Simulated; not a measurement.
# AsP (puckered monolayer): band edges against the vacuum level, part 2 of 2

Wanted: ionisation potential and electron affinity of AsP (puckered monolayer) from density functionals and G0W0.

Density functionals and G0W0, plane waves, PAW, Coulomb interaction cut off across the vacuum. Known limits of the many-body steps: not at the basis limit; coarse mesh for a sheet; no spin-orbit coupling.

So far. Step 4 (HSE06, 4×4×1 mesh): The gap stands +0.59 eV against PBEsol. Step 5 (PBE0, 4×4×1 mesh): The gap stands +1.18 eV against PBEsol.

## Step 6: G0W0@PBEsol, 156 bands, 4×4×1 mesh

G0W0 replaces the xc potential by the self-energy, built once from these orbitals. Only a window of levels is corrected, while the sums run over the empty bands that the input names. This step takes PAW set soft_1 files.

This step: G0W0 on PBEsol, plane waves, PAW; PAW set soft_1.

File input.yaml:

```yaml
crystal:
  lattice:
    - [4.3684249849, 0.0, 0.0]
    - [0.0, 3.5070573248, 0.0]
    - [0.0, 0.0, 28.0]
  atoms:
    - { symbol: P, position: [0.0561186001, 0.0, 0.5382768935] }
    - { symbol: As, position: [0.4195760041, 0.5, 0.5427027093] }
    - { symbol: As, position: [0.5804239959, 0.5, 0.4572972907] }
    - { symbol: P, position: [0.9438813999, 0.0, 0.4617231065] }
  periodic: [true, true, false]
kpoints:
  mp_grid: { grid: [4, 4, 1] }
hamiltonian:
  xc: pbesol
  pseudopotentials: { kind: paw, paw: { folder: soft_1 }, xc_functional: pbe }
scf:
  occupations: { method: fixed }
gw:
  n_empty_bands: 136
  ecut_chi: 27.0
  qp_bands: [v2, c2]
  qp_kpoints: band_edges
  screening: { model: contour_deformation }
```

On the command line:

```
dft run input.yaml --threads 4 --pin off --max-ram 17510MiB --backend cpu --events-out ev --progress --plain --runs-dir out
```

Numbers of over 12 decimals in the logs are rounded to 6 here.

The program printed:

```text
[...]
Crystal: 4 atoms, lattice volume = 428.969 Å³
Basis set: ecut = 420 eV, 8397 PW (Γ)
Bands: 24, of which v1, the nominal top of the filled ones, is band 20 counted from 1 (19 counted from 0)
Symmetry: 4 space group operations
[...]
k-points: 9 of 16
[...]
5    22     -2.4955    -8.5630    -3.0444   -12.8003  0.6737    -1.6779    -1.3026  root ?
     6    19     -5.5197   -15.4150     1.2427   -14.4530  0.6715    -5.2474    -5.2390  root
     6    20     -5.0850   -14.4213     0.9106   -13.7422  0.6765    -4.8593    -4.8535  root
     6    21     -3.0886   -10.2595    -2.5741   -14.0637  0.6737    -2.2317    -1.8585  root ?
     6    22     -2.6321   -10.2698    -2.7442   -14.2578  0.6705    -1.7422    -1.3882  root ?
[key lines of the parts left out:]
SCF converged after 8 iterations
Free energy (F): -11105.681198 eV
Fermi energy:    -4.678522 eV
```

Elapsed: 29 s, on 4 threads of Arm Neoverse V1, shared host; peak memory 1.1 GiB.

Numbers from this step:

```
bands summed                                 : 156
plane waves in the screening matrix          : 139
G0W0 gap on the mesh                         : 0.9956 eV
k of the valence top                         : 0, 0, 0
k of the conduction bottom                   : 0, 0, 0
starting gap on the mesh                     : 0.6688 eV
least direct G0W0 gap on the computed points : 0.9956 eV
```

The gap on the mesh goes from 0.67 eV to 1.00 eV, a correction of +0.33 eV. The program marks an edge row as in doubt. Between the two edge states, bare exchange in place of the xc potential would open the gap by 4.94 eV, and correlation takes back 4.62 eV. The start differs from the 0.40 eV found before because this mesh misses an edge.

## Step 7: G0W0@PBEsol, 406 bands, 4×4×1 mesh

Bands and screening cutoff are moved together, since each hides the error of the other.

input.yaml: that of step 6 with these lines changed.

```diff
@@ -19,4 +19,4 @@
 gw:
-  n_empty_bands: 136
-  ecut_chi: 27.0
+  n_empty_bands: 386
+  ecut_chi: 54.0
   qp_bands: [v2, c2]
```

The program printed:

```text
[...]
Crystal: 4 atoms, lattice volume = 428.969 Å³
Basis set: ecut = 420 eV, 8397 PW (Γ)
Bands: 24, of which v1, the nominal top of the filled ones, is band 20 counted from 1 (19 counted from 0)
Symmetry: 4 space group operations
[...]
k-points: 9 of 16
[...]
1    22     -3.3405    -8.9900    -3.5268   -12.9879  0.6711    -2.8085    -2.8694  root
[...]
6    19     -5.5197   -15.4150     0.9235   -14.4530  0.6630    -5.5584    -5.5582  root
     6    20     -5.0850   -14.4213     0.6183   -13.7422  0.6687    -5.1462    -5.1458  root
     6    21     -3.0886   -10.2595    -3.3218   -14.0637  0.6653    -2.5413    -2.6062  root
     6    22     -2.6321   -10.2698    -3.4838   -14.2578  0.6626    -2.0522    -2.1279  root
[key lines of the parts left out:]
SCF converged after 8 iterations
Free energy (F): -11105.681198 eV
Fermi energy:    -4.678522 eV
```

The job ended after 2.1 min (4 threads; peak memory 2.6 GiB; 7.6 min of CPU time).

Numbers from this step:

```yaml
bands_summed: 406
plane_waves_in_the_screening_matrix: 385
g0w0_gap_on_the_mesh: 1.170 eV
k_of_the_valence_top: 0, 0, 0
k_of_the_conduction_bottom: 0, 0, 0
starting_gap_on_the_mesh: 0.6688 eV
least_direct_g0w0_gap_on_the_computed_points: 1.170 eV
```

Against the run with 4×4×1 mesh, 136 empty bands, screening to 27 eV, PAW set soft_1 files, the gap moves by +0.17 eV.

## Step 8: G0W0@PBEsol, 851 bands, 4×4×1 mesh

input.yaml: that of step 7 with these lines changed.

```diff
@@ -18,5 +18,6 @@
   occupations: { method: fixed }
+  convergence: { dr2_threshold: 1.0e-10 }
 gw:
-  n_empty_bands: 386
-  ecut_chi: 54.0
+  n_empty_bands: 831
+  ecut_chi: 90.0
   qp_bands: [v2, c2]
```

The program printed:

```text
[...]
Crystal: 4 atoms, lattice volume = 428.969 Å³
Basis set: ecut = 420 eV, 8397 PW (Γ)
Bands: 24, of which v1, the nominal top of the filled ones, is band 20 counted from 1 (19 counted from 0)
Symmetry: 4 space group operations
[...]
k-points: 9 of 16
[...]
1    22     -3.3400    -8.9900    -3.6617   -12.9879  0.6688    -2.9811    -3.0038  root
[...]
6    19     -5.5193   -15.4150     0.6986   -14.4531  0.6596    -5.7940    -5.7826  root
     6    20     -5.0846   -14.4212     0.4054   -13.7421  0.6658    -5.3715    -5.3582  root
     6    21     -3.0882   -10.2595    -3.4836   -14.0636  0.6621    -2.7479    -2.7677  root
     6    22     -2.6317   -10.2697    -3.6522   -14.2578  0.6591    -2.2748    -2.2959  root
[key lines of the parts left out:]
SCF converged after 10 iterations
Free energy (F): -11105.681198 eV
Fermi energy:    -4.678122 eV
```

Run time: 9.6 min. Hardware: 4 threads; peak memory 6.3 GiB.

Numbers from this step:

```yaml
bands_summed: 851
plane_waves_in_the_screening_matrix: 865
g0w0_gap_on_the_mesh: 1.280 eV
k_of_the_valence_top: 0, 0, 0
k_of_the_conduction_bottom: 0, 0, 0
starting_gap_on_the_mesh: 0.6688 eV
least_direct_g0w0_gap_on_the_computed_points: 1.280 eV
```

Against the run with 4×4×1 mesh, 386 empty bands, screening to 54 eV, PAW set soft_1 files, the gap moves by +0.11 eV.

## Step 9: Edges on one scale

Energies in eV below the vacuum level of the top face. Times are wall times on 4 threads of Arm Neoverse V1, shared host. The host was busy with other work, so they are no guide to cost.

```csv
level,mesh,ionisation potential,electron affinity,difference,time
PBEsol,4×6×1,4.41,4.01,0.40,5.7 s
r2SCAN,6×8×1,4.58,3.97,0.61,13 s
HSE06,4×4×1,4.72,3.73,0.98,98 s
PBE0,4×4×1,4.97,3.39,1.58,89 s
"G0W0@PBEsol, 156 bands",4×4×1,4.50,3.50,1.00,29 s
"G0W0@PBEsol, 406 bands",4×4×1,4.82,3.65,1.17,2.1 min
"G0W0@PBEsol, 851 bands",4×4×1,5.04,3.77,1.28,9.6 min
```

## Step 10: Results

| Quantity | Value |
| --- | --- |
| PBEsol | IP 4.41 eV, EA 4.01 eV |
| r2SCAN | IP 4.58 eV, EA 3.97 eV |
| HSE06 | IP 4.72 eV, EA 3.73 eV |
| PBE0 | IP 4.97 eV, EA 3.39 eV |
| G0W0@PBEsol, 851 bands (short of the band limit) | IP 5.04 eV, EA 3.77 eV |
| estimated G0W0 limit | IP 5.25 eV, EA 3.87 eV |
| known limits | not at the basis limit; coarse mesh for a sheet; no spin-orbit coupling |

In words: From 156 to 851 bands the ionisation potential grows by +0.55 eV while the gap changes by +0.28 eV. A line in one over the bands estimates limits of 5.25 eV and 3.87 eV; the pair below gives 5.02 eV for the first, so the estimate is still climbing and is likely low. The 4×4×1 mesh misses a band edge: over a band path and the mesh of a run apart the PBEsol gap is 0.40 eV, so the G0W0 gap over the zone may lie about 0.27 eV below its value on the mesh. Absolute G0W0 levels, the valence edge above all, usually converge more slowly with bands than the gap, and all values hold for this one mesh. The mesh in the plane is coarse for a sheet; gap and any exciton binding can still move on denser ones. The many-body steps are scalar-relativistic: spin-orbit coupling is not in them. The program marks a band-edge row as in doubt, so the gap is less sure than its digits.

[Paths, hosts, dates, memory and timing lines, banners, echoed tables and standing remarks are left out of the program output.]

[Logs are printed without paths, hosts, clocks, repeated set-up lines and the standing remarks that a program may print on its own settings, such as how far it seeks lower states.]

[Runs of the session that timed out or met a known fault of the program may be left out.]

[Cells called generated may have been cut or substituted from an entry of the Crystallography Open Database or the Materials Project.]

[Hosts, paths, dates, database ids (printed as entryN), source tags and the programs' standing remarks are cut or masked in the printed files.]
